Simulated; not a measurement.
# The potential step between two gates: 2H-MoSSe bilayer, 2H (AA')

Two oppositely charged gates put a neutral stack in a displacement field D. The voltage between them is D/ε₀ times an electrical distance, shorter than the real one because the stack screens.

How it was computed: unnamed code, plane waves with PAW datasets (the program's set soft_2), PBE-D3(BJ); isolated slab, charged sheets 5 Å from the outer atoms behind model barriers, atoms held. Voltages count from the uncharged case.

| run | D/ε₀ (V/nm) | step in an electron's potential, upper less lower gate (eV) |
| --- | --- | --- |
| run 1 | −1.810 | −1.577 |
| run 2 | 0.000 | 0.000 |
| run 3 | 0.905 | 0.787 |
| run 4 | 1.810 | 1.574 |
| run 5 | 2.714 | 2.359 |
| run 6 | 3.619 | ? |

**Question.** What value belongs in the row marked “?”, and how far can the other rows tell?

A least-squares line through the 5 rows shown has slope 0.8701 and intercept −0.0012; no row lies more than 0.001 eV off it. The size of the slope, 0.870 nm, is the electrical distance; the sheets are 1.946 nm apart, and screening reaches beyond the outer atoms. At 3.619 it gives 0.8701 × 3.619 + (−0.0012) = 3.148 eV, beyond the rows fitted. Rounding and scatter of the rows alone allow about ±0.002 eV there.

The run itself gives 3.143 eV: a miss of −0.005 eV, or 0.2 % of the value. Screening stays linear to within 1 % over this range.

Caveats: The gates are model sheets, not atoms.

Wall times in the study that this comes from, which may hold more runs than are used here (PBE-D3(BJ), MoSeS, 6 atoms, cutoff 420 eV), all on 4 threads of Intel Xeon 6975P-C (Granite Rapids), shared host:

| run | k-mesh | runs | wall time |
| --- | --- | --- | --- |
| cell relaxation | 12×12×1 | 1 | 42 s |
| SCF, bands and DOS | 24×24×1 | 3 | 32 to 40 s each |
| SCF and bands | 24×24×1 | 3 | 35 to 37 s each |
